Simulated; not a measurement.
## GaP/InP superlattices of n and n bilayers along [001]: modes against thickness

Aim: how do the zone-centre modes of GaP/InP superlattices of n and n bilayers along [001] change with n?

Calculated with an electronic-structure code; DFT LDA, scalar-relativistic, plane waves, PAW; PAW set soft_1.

The structure was built from a prototype and need not be the compound's stable phase.

In doubt: the program warns that the response may not be converged on this k-mesh (step 4), which bears on the force constants and all frequencies.

## Step 1: Set-up

Symmetry: P-4m2, No. 115, tetragonal system. The conventional cell has a = 4.002 Å, b = 4.002 Å, c = 5.660 Å, α = 90.00°, β = 90.00°, γ = 90.00°. Ga has 4 P at 2.45 Å nearest. Nearest to P lie 2 In at 2.45 Å and 2 Ga at 2.45 Å. Nearest to In lie 4 P at 2.45 Å. Farther neighbours are not listed.

Structure file:

```cif
data_structure
_symmetry_space_group_name_H-M 'P 1'
_symmetry_Int_Tables_number 1
_cell_length_a 4.0022
_cell_length_b 4.0022
_cell_length_c 5.6600
_cell_angle_alpha 90.000
_cell_angle_beta 90.000
_cell_angle_gamma 90.000
_cell_volume 90.66
loop_
_atom_site_label
_atom_site_type_symbol
_atom_site_fract_x
_atom_site_fract_y
_atom_site_fract_z
_atom_site_occupancy
Ga1 Ga 0.00000 0.00000 0.00000 1
P2 P 0.50000 0.00000 0.25000 1
In3 In 0.50000 0.50000 0.50000 1
P4 P 0.00000 0.50000 0.75000 1
```

## Step 2: First relaxation: n = 1

Cell and atoms are relaxed together, until forces and stress fall under their thresholds.

The cell for n = 1 and its atoms are relaxed.

Input file input.yaml:

```yaml
crystal:
  lattice:
    - [4.00222, 0.0, 0.0]
    - [0.0, 4.00222, 0.0]
    - [0.0, 0.0, 5.66]
  atoms:
    - { symbol: Ga, position: [0.0, 0.0, 0.0] }
    - { symbol: P, position: [0.5, 0.0, 0.25] }
    - { symbol: In, position: [0.5, 0.5, 0.5] }
    - { symbol: P, position: [0.0, 0.5, 0.75] }
kpoints:
  mp_grid: { grid: [8, 8, 5] }
hamiltonian:
  xc: lda
  pseudopotentials: { kind: paw, paw: { folder: soft_1 }, xc_functional: pbe }
scf:
  occupations: { method: gaussian, width: 0.02 }
output:
  forces: true
  stress: true
  eigenvalues: true
relax:
  adjacent_minimum: "off"
  f_tol: 0.004
  max_steps: 80
  cell: { stress_tol: 0.04 }
```

The run is started by

```bash
$ dft run input.yaml --threads 8 --pin off --max-ram 20480MiB --backend cpu --events-out ev --progress --plain --runs-dir out
```

Numbers of over 12 decimals in the logs are rounded to 6 here.

The program printed:

```text
Engine: dft, aarch64-unknown-linux-gnu
Pseudopotentials: kind: paw
Pseudopotential: Ga, paw, valence charge 13, recommended cutoff 420 eV (normal), soft_1/Ga.paw
Pseudopotential: P, paw, valence charge 5, recommended cutoff 420 eV (normal), soft_1/P.paw
Pseudopotential: In, paw, valence charge 13, recommended cutoff 420 eV (normal), soft_1/In.paw
Functional definition: SPW92
[...]
F+E_penalty+E_count = -10617.27784079 eV   max|allowed force component| = 3.216e-3 eV/Å   (the final SCF, on the basis selected at the relaxed cell)
  cell:  # Å, volume = 88.2173 Å³
    - [3.954547, 0.0, 0]
    - [0.0, 3.954547, 0.0]
    - [0, 0.0, 5.641057]
  atoms:
    - { symbol: Ga, position: [0, 0.0, 1.2259529865560473e-18] }
    - { symbol: P, position: [0.500000, 0.0, 0.228808] }
    - { symbol: In, position: [0.500000, 0.500000, 0.500000] }
    - { symbol: P, position: [0, 0.500000, 0.771192] }
[key lines of the parts left out:]
SCF converged after 6 iterations
Free energy (F): -10617.277841 eV
Fermi energy:    7.699213 eV
P = ⅓ Tr σ = 0.0056 GPa (0.056 kbar)
```

The job ended after 7.9 s (8 threads of Arm Neoverse V1, shared host; peak memory 0.34 GiB; 59 s of CPU time).

Relaxation path:

```csv
step,energy less that of the first step (eV),largest force component (eV/Å),pressure (GPa),volume (Å³)
1,0.0000,1.5052,-1.00,90.66
2,-0.1870,0.1111,-1.17,89.55
3,-0.1941,0.0352,-0.16,88.40
4,-0.1943,0.0032,0.01,88.22
5*,-0.1940,0.0032,0.01,88.22
```

Relaxation steps marked * repeat the geometry before them on a plane-wave basis chosen anew for their cell, so energy and pressure can jump there.

Forces are held to the 8 operations that the run works with; a distortion that breaks them can't arise in this run.

```csv
"conventional cell, symmetrised",before,after,change
a (Å),4.002,3.955,-1.2 %
b (Å),4.002,3.955,-1.2 %
c (Å),5.660,5.641,-0.3 %
volume (Å³/atom),22.67,22.05,-2.7 %
```

The atoms that moved most (Å, as changes of fractional coordinates times the final cell):

```csv
atom,dx,dy,dz,length
P2,0.000,0.000,-0.120,0.120
P4,0.000,0.000,0.120,0.120
```

The relaxed structure:

```xyz
4
Lattice="3.9545 0.0000 0.0000 0.0000 3.9545 0.0000 0.0000 0.0000 5.6411" Properties=species:S:1:pos:R:3 pbc="T T T"
Ga    0.0000    0.0000    0.0000
P     1.9773    0.0000    1.2907
In    1.9773    1.9773    2.8205
P     0.0000    1.9773    4.3503
```

Numbers from this step:

```
pressure          : 0.005587 GPa
gap on the k-mesh : 0.9297 eV
volume per atom   : 22.05 Å³
```

The relaxation ends at 22.05 Å³/atom.

## Step 3: A member of the series: n = 1

The relaxation for n = 1 is finished with tight tolerances.

input.yaml, the sections that differ from step 2:

```yaml
crystal:
  lattice:
    - [3.9545465045, 0.0, 0.0]
    - [0.0, 3.9545465045, 0.0]
    - [0.0, 0.0, 5.6410566212]
  atoms:
    - { symbol: Ga, position: [0.0, 0.0, 0.0] }
    - { symbol: P, position: [0.5, 0.0, 0.2288082373] }
    - { symbol: In, position: [0.5, 0.5, 0.5] }
    - { symbol: P, position: [0.0, 0.5, 0.7711917627] }
scf:
  occupations: { method: fixed }
relax:
  adjacent_minimum: "off"
  f_tol: 0.001
  max_steps: 60
  cell: { stress_tol: 0.01 }
# kpoints, hamiltonian, output: as in step 2
```

The program printed:

```text
[...]
Crystal: 4 atoms, lattice volume = 88.217 Å³
Basis set: ecut = 420 eV, 1715 PW (Γ)
Bands: 22, of which v1, the nominal top of the filled ones, is band 18 counted from 1 (17 counted from 0)
Symmetry: 8 space group operations
[...]
k-points: 45 of 320 (time reversal used)
[...]
--- Relaxed structure (2 steps of the walk, 2 accepted, 1 SCFs on fresh bases) ---
[...]
cell:  # Å, volume = 88.2261 Å³
    - [3.954583, 0, 0]
    - [0, 3.954583, 0]
    - [0, 0, 5.641511]
  atoms:
    - { symbol: Ga, position: [0, 0, 0] }
    - { symbol: P, position: [0.500000, 0, 0.228761] }
    - { symbol: In, position: [0.500000, 0.500000, 0.5] }
    - { symbol: P, position: [0, 0.500000, 0.771239] }
[key lines of the parts left out:]
SCF converged after 8 iterations
Free energy (F): -10617.277841 eV
Fermi energy:    7.233182 eV
P = ⅓ Tr σ = -0.0034 GPa (-0.034 kbar)
```

Wall time 4.6 s (8 threads); peak memory 0.38 GiB; 34 s of CPU time.

Little changed from the start: no atom moved by 0.005 Å and no cell edge by 0.1 %.

This step gave:

```
pressure          : -0.003441 GPa
gap on the k-mesh : 0.9288 eV
volume per atom   : 22.06 Å³
```

The largest force component left is 0.53 meV/Å.

## Step 4: Zone-centre modes of the member: n = 1

The zone-centre modes follow for n = 1, with the response to a field.

input.yaml, the sections that differ from step 3:

```yaml
crystal:
  lattice:
    - [3.954583218, 0.0, 0.0]
    - [0.0, 3.954583218, 0.0]
    - [0.0, 0.0, 5.6415112257]
  atoms:
    - { symbol: Ga, position: [0.0, 0.0, 0.0] }
    - { symbol: P, position: [0.5, 0.0, 0.2287610141] }
    - { symbol: In, position: [0.5, 0.5, 0.5] }
    - { symbol: P, position: [0.0, 0.5, 0.7712389859] }
output:
  eigenvalues: true
phonons:
  method: dfpt
  dielectric: true
  rigid_motions: translations
# kpoints, hamiltonian, scf: as in step 3
# relax: removed
```

The program printed:

```text
[...]
Crystal: 4 atoms, lattice volume = 88.226 Å³
Basis set: ecut = 420 eV, 1715 PW (Γ), exchange–correlation on 54×54×80 points (8 copies of the dense FFT grid, shifted against one another)
Bands: 22, of which v1, the nominal top of the filled ones, is band 18 counted from 1 (17 counted from 0)
Symmetry: 8 space group operations
k-points: 162 of 320 (irreducible under 1 space group operation, time reversal used)
[...]
SCF iter   1: F=—  HF=-10617.725233 eV  |F-HF|=—  |Δ(HF+E_count)|=         —  Δρ=3.84e-2  dr2=1.45e0  ethr=3.10e-3  ⟨swp⟩=5.1  Hψ=16143  notcnv=0  defer=283
[...]
SCF iter  11: F=-10617.277843 eV  HF=-10617.277843 eV  |F-HF|=5.46e-12  |Δ(HF+E_count)|=  3.09e-11  Δρ=9.29e-8  dr2=1.00e-11  ethr=1.00e-12  ⟨swp⟩=7.0  Hψ=17054  notcnv=0
SCF 1 converged in 11 iterations: F = -10617.277843 eV  dr2 = 1.00e-11
[...]
NSCF: frozen V_eff on 4 k-points
DFPT response loops at Γ: preconditioner auto → Resta (q_TF=auto, 2.350 Å⁻¹)  ε∞=8.0 (no band partly filled); β = 1.00, the filter's whole step (`scf.mixing.beta` (0.50) is not read by the response loops at its default; to damp them type it under 1.00, their step now; it binds the ground state too); Broyden in place of MSR1
── the response to a field inside a basis, on 10×10×8 k-points: an SCF that follows is theirs, and a resumed run solves both again ──
Bands: 19, of which v1, the nominal top of the filled ones, is band 18 counted from 1 (17 counted from 0)
k-points: 60
[...]
Eigensolver: Dense (60 Hₖ)
SCF iter   1: F=—  HF=-10617.272635 eV  |F-HF|=—  |Δ(HF+E_count)|=         —  Δρ=1.12e-4  dr2=5.73e-6  ethr=1.00e-1
[...]
SCF iter   4: F=-10617.272634 eV  HF=-10617.272634 eV  |F-HF|=1.07e-8  |Δ(HF+E_count)|=   3.35e-7  Δρ=4.32e-6  dr2=1.66e-8  ethr=4.47e-10
SCF 1 converged in 4 iterations: F = -10617.272634 eV  dr2 = 1.66e-8
[...]
WARN: field response: ε∞ stands inside a basis, on 10×10×8 points; the force constants stand on the 8×8×5 k-mesh, whose period is 8.53 times the interband length at k = (0.0000, 0.0000, 0.0000), direct gap 0.929 eV, under 14: take them and everything formed from them as unconverged, and compare with a denser kpoints.mp_grid
SCF converged after 11 iterations
Free energy (F): -10617.277843 eV
[...]
Internal energy: -10617.277843 eV  (E = F + TS)
E sigma→0 (E₀):  -10617.277843 eV
Fermi energy:    7.233181 eV
[...]
--- Band table (eV; the first three rows and the last of 162) ---
  k-point 0: bands = [... 14 lower, 4.5136, 7.0162, 7.2332, 7.2332, 8.1620, 8.7977, 9.1636, 11.0820]
  k-point 1: bands = [... 14 lower, 4.6675, 5.8950, 6.8257, 6.8257, 8.7631, 8.9729, 9.7776, 10.7201]
  k-point 2: bands = [... 14 lower, 5.0611, 5.0611, 6.1097, 6.1097, 9.0023, 9.3824, 10.3544, 10.7702]
  k-point 161: bands = [... 14 lower, 3.7845, 3.8756, 3.9058, 3.9058, 10.9653, 10.9653, 11.2123, 11.2625]
--- Phonons (Γ-DFPT): 7 representative perturbations + reference, on 162 of 320 k-points (Σ response iterations 23) ---
  k mesh reduced under 1 symmetry operation, with k and −k counted as one. Each operation leaves every solved perturbation unchanged. A smaller set is not considered because the run solves the response to a homogeneous field
  ASR residual: 8.513e-5 → 0.000e0 eV/Å²; symmetrization residual: 2.191e-5 eV/Å²
  ASR residual per site (eV/Å²): 8.51e-5 1.62e-5 2.16e-5 1.62e-5
  Γ frequencies (cm⁻¹): 0.00 0.00 0.00 80.26 80.26 212.98 324.77 324.77 335.79 339.95 339.95 344.77
  ε∞ (high-frequency dielectric tensor):
       11.236222     0.000000     0.000000
        0.000000    11.236222     0.000000
        0.000000     0.000000    11.313531
  ε⁰ (static dielectric tensor: ions relaxed, cell fixed):
       13.704449     0.000000     0.000000
        0.000000    13.704449    -0.000000
        0.000000    -0.000000    13.513714
  ε⁰ − ε∞ (ionic part):
        2.468227     0.000000     0.000000
        0.000000     2.468227    -0.000000
        0.000000    -0.000000     2.200183
  softest optical mode at Γ: 80.26 cm⁻¹; the repairs (sum rule, projections) moved no ω² at Γ by more than (1.62 cm⁻¹)²
  Born effective charges Z* (e; rows j = field, columns β = displacement):
    site 0:
         2.37746    0.00000   -0.00000
         0.00000    2.37746    0.00000
         0.00000    0.00000    1.96618
    site 1:
        -2.49128    0.00000    0.00000
         0.00000   -2.12418    0.00000
        -0.00000    0.00000   -2.24035
    site 2:
         2.23800    0.00000    0.00000
         0.00000    2.23800    0.00000
         0.00000    0.00000    2.51452
    site 3:
        -2.12418    0.00000   -0.00000
         0.00000   -2.49128    0.00000
        -0.00000    0.00000   -2.24035
  Z* charge neutrality: 1.618e-2 e pre-enforcement
  solved inside a basis spanned on kpoints, on 10×10×8 k-points transformed towards the longest dipole: ε∞ is read to err by 6.2e-2, Z* by 3.4e-2 e (field_mesh: kpoints solves on kpoints); Z* is corrected for what the basis lacks
  optical modes at Γ without the LO–TO term, one row a degenerate level:
      ω (cm⁻¹)  modes    IR ((D/Å)²/amu)
         80.26      2             0.0266
        212.98      1             0.1582
        324.77      2            14.9191
        335.79      1             9.8685
        339.95      2             6.7752
        344.77      1             0.0000
  optical modes at Γ + LO–TO along q̂ = [1.0000, 0.0000, 0.0000]:
      ω (cm⁻¹)  modes    IR ((D/Å)²/amu)
         80.26      1             0.0133
         80.40      1             0.0088
        212.98      1             0.1582
        324.77      1             7.4596
        333.70      1             0.5312
        335.79      1             9.8685
        339.95      1             3.3876
        344.77      1             0.0000
        364.74      1            10.3205
  optical modes at Γ + LO–TO along q̂ = [0.0000, 1.0000, 0.0000]:
      ω (cm⁻¹)  modes    IR ((D/Å)²/amu)
         80.26      1             0.0133
         80.40      1             0.0088
        212.98      1             0.1582
        324.77      1             7.4596
        333.70      1             0.5312
        335.79      1             9.8685
        339.95      1             3.3876
        344.77      1             0.0000
        364.74      1            10.3205
  optical modes at Γ + LO–TO along q̂ = [0.0000, 0.0000, 1.0000]:
      ω (cm⁻¹)  modes    IR ((D/Å)²/amu)
         80.26      2             0.0266
        213.59      1             0.0915
        324.77      2            14.9191
        339.95      2             6.7752
        344.77      1             0.0000
        365.95      1             9.9352
```

Wall time 59 s (8 threads); peak memory 1.5 GiB.

In the SCF lines HF is the Harris–Foulkes energy and dr2 the Hartree energy of the density residual, in eV; the loop may stop once dr2 is under the threshold and the program's other checks hold. Hψ counts applications of the Hamiltonian.

This step gave:

```
sum-rule residual before enforcement                            : 8.51e-5 eV/Å²
miss of the charge sum rule                                     : 0.01618 e
estimated error of the dielectric tensor                        : 0.06155
estimated error of the Born charges                             : 0.03440 e
point group                                                     : -42m
mean high-frequency dielectric constant                         : 11.26
largest Born charge (third of the trace)                        : 2.330 e
mean static dielectric constant                                 : 13.64
top of the zone-centre spectrum with the field                  : 365.9 cm⁻¹
highest mode at the zone centre of this cell (no LO-TO term)    : 344.8 cm⁻¹
lowest mode at the zone centre of this cell, translations apart : 80.26 cm⁻¹
```

Without the LO-TO term. Patterns of degenerate modes are one choice out of their space. The modes at Γ (shares of kinetic energy by element, %):

```csv
mode,frequency (cm⁻¹),symmetry,Ga %,P %,In %
1,0.0,acoustic,28,25,47
2,0.0,acoustic,28,25,47
3,0.0,acoustic,28,25,47
4,80.3,E,45,18,37
5,80.3,E,45,18,37
6,213.0,B2,51,3,46
7,324.8,E,4,80,16
8,324.8,E,4,80,16
9,335.8,B2,20,72,7
10,339.9,E,23,77,1
11,339.9,E,23,77,1
12,344.8,A1,0,100,0
```

Displacements in mode 4 (80.3 cm⁻¹), the largest set to 1:
```
Ga1  1.00 -0.51  0.00
P2   0.84  0.24  0.00
In3 -0.71  0.36  0.00
P4  -0.47 -0.43  0.00
```

Displacements in mode 11 (339.9 cm⁻¹), the largest set to 1:
```
Ga1 -0.38 -0.01  0.00
P2   1.00 -0.01  0.00
In3  0.05  0.00  0.00
P4  -0.34  0.03  0.00
```

Levels of the cell without the LO-TO term. Lines of the infrared spectrum (strongest = 100):

```csv
position (cm⁻¹),label,relative intensity
80,E,0.2
213,B2,1.1
325,E,100
336,B2,66
340,E,45
345,A1,0.0
```

Without the field, and with the three translations set apart, the lowest mode of the cell is real, 80.3 cm⁻¹, and the highest lies at 344.8 cm⁻¹.

The log warns of the k mesh: “the force constants stand on the 8×8×5 k-mesh, whose period is 8.53 times the interband length at k = (0.0000, 0.0000, 0.0000), direct gap 0.929 eV, under 14: take them and everything formed from them as unconverged”. So the frequencies of this run count as unconverged too.

## Step 5: First relaxation: n = 3

The cell for n = 3 and its atoms are relaxed.

System of this step: InGaP2. Symmetry: P-4m2, No. 115, tetragonal system. Conventional cell: a = 4.002 Å, b = 4.002 Å, c = 16.980 Å, α = 90.00°, β = 90.00°, γ = 90.00°. Nearest to Ga lie 4 P at 2.45 Å. Nearest to P lie 4 Ga at 2.45 Å. Nearest to P lie 2 In at 2.45 Å and 2 Ga at 2.45 Å. In has 4 P at 2.45 Å nearest. Nearest to P lie 4 In at 2.45 Å. Farther neighbours are not listed.

Input file input.yaml:

```yaml
crystal:
  lattice:
    - [4.00222, 0.0, 0.0]
    - [0.0, 4.00222, 0.0]
    - [0.0, 0.0, 16.98]
  atoms:
    - { symbol: Ga, position: [0.0, 0.0, 0.0] }
    - { symbol: P, position: [0.5, 0.0, 0.083333] }
    - { symbol: Ga, position: [0.5, 0.5, 0.166667] }
    - { symbol: P, position: [0.0, 0.5, 0.25] }
    - { symbol: Ga, position: [0.0, 0.0, 0.333333] }
    - { symbol: P, position: [0.5, 0.0, 0.416667] }
    - { symbol: In, position: [0.5, 0.5, 0.5] }
    - { symbol: P, position: [0.0, 0.5, 0.583333] }
    - { symbol: In, position: [0.0, 0.0, 0.666667] }
    - { symbol: P, position: [0.5, 0.0, 0.75] }
    - { symbol: In, position: [0.5, 0.5, 0.833333] }
    - { symbol: P, position: [0.0, 0.5, 0.916667] }
kpoints:
  mp_grid: { grid: [8, 8, 2] }
hamiltonian:
  xc: lda
  pseudopotentials: { kind: paw, paw: { folder: soft_1 }, xc_functional: pbe }
scf:
  occupations: { method: gaussian, width: 0.02 }
output:
  forces: true
  stress: true
  eigenvalues: true
relax:
  adjacent_minimum: "off"
  f_tol: 0.004
  max_steps: 80
  cell: { stress_tol: 0.04 }
```

The program printed:

```text
[...]
- { symbol: Ga, position: [0.5, 0.5, 0.166667] }
    - { symbol: P, position: [0, 0.5, 0.243549] }
    - { symbol: Ga, position: [0, 0.0, 0.320521] }
    - { symbol: P, position: [0.5, 0.0, 0.396669] }
    - { symbol: In, position: [0.5, 0.5, 0.487144] }
    - { symbol: P, position: [0, 0.5, 0.576864] }
    - { symbol: In, position: [0, 0.0, 0.666667] }
    - { symbol: P, position: [0.5, 0.0, 0.756470] }
    - { symbol: In, position: [0.5, 0.5, 0.846190] }
    - { symbol: P, position: [0, 0.5, 0.936664] }
[key lines of the parts left out:]
SCF converged after 7 iterations
Free energy (F): -31851.832594 eV
Fermi energy:    7.736954 eV
P = ⅓ Tr σ = -0.0006 GPa (-0.006 kbar)
```

It took 50 s on 8 threads; peak memory 1.1 GiB.

The steps of the relaxation:

```csv
step,energy less that of the first step (eV),largest force component (eV/Å),pressure (GPa),volume (Å³)
1,0.0000,1.5065,-0.95,271.98
2,-0.4587,0.4194,-0.97,269.32
3,-0.5882,0.0947,0.21,264.04
4,-0.5930,0.0112,-0.01,264.89
5,-0.5930,0.0006,0.00,264.83
6*,-0.5923,0.0006,0.00,264.83
```

Relaxation steps marked * repeat the geometry before them on a plane-wave basis chosen anew for their cell, so energy and pressure can jump there.

The run keeps the 8 symmetry operations that it works with, so distortions that break them were not tested.

```csv
"conventional cell, symmetrised",before,after,change
a (Å),4.002,3.956,-1.2 %
b (Å),4.002,3.956,-1.2 %
c (Å),16.980,16.925,-0.3 %
volume (Å³/atom),22.67,22.07,-2.6 %
```

The atoms that moved most (Å, as changes of fractional coordinates times the final cell):

```csv
atom,dx,dy,dz,length
P6,0.000,0.000,-0.338,0.338
P12,0.000,0.000,0.338,0.338
In11,0.000,0.000,0.218,0.218
In7,0.000,0.000,-0.218,0.218
Ga1,0.000,0.000,0.217,0.217
Ga5,0.000,0.000,-0.217,0.217
P10,0.000,0.000,0.109,0.109
P8,0.000,0.000,-0.109,0.109
```

Final coordinates:

```cif
data_structure
_symmetry_space_group_name_H-M 'P 1'
_symmetry_Int_Tables_number 1
_cell_length_a 3.9556
_cell_length_b 3.9556
_cell_length_c 16.9250
_cell_angle_alpha 90.000
_cell_angle_beta 90.000
_cell_angle_gamma 90.000
_cell_volume 264.83
loop_
_atom_site_label
_atom_site_type_symbol
_atom_site_fract_x
_atom_site_fract_y
_atom_site_fract_z
_atom_site_occupancy
Ga1 Ga 0.00000 0.00000 0.01281 1
P2 P 0.50000 0.00000 0.08978 1
Ga3 Ga 0.50000 0.50000 0.16667 1
P4 P 0.00000 0.50000 0.24355 1
Ga5 Ga 0.00000 0.00000 0.32052 1
P6 P 0.50000 0.00000 0.39667 1
In7 In 0.50000 0.50000 0.48714 1
P8 P 0.00000 0.50000 0.57686 1
In9 In 0.00000 0.00000 0.66667 1
P10 P 0.50000 0.00000 0.75647 1
In11 In 0.50000 0.50000 0.84619 1
P12 P 0.00000 0.50000 0.93666 1
```

This step gave:

- pressure: -5.60e-4 GPa
- gap on the k-mesh: 0.9856 eV
- volume per atom: 22.07 Å³

The relaxation ends at 22.07 Å³/atom.

The cell shrank by 2.6 % in volume. First to last step the energy falls by 0.592 eV, across changes of basis; the largest move, 0.34 Å, is that of P6 and 1 other atom alike.

[end of part 1 of 2]

[Logs are printed without paths, hosts, clocks, repeated set-up lines and the standing remarks that a program may print on its own settings, such as how far it seeks lower states.]

[Hosts, paths, dates, database ids (printed as entryN), source tags and the programs' standing remarks are cut or masked in the printed files.]
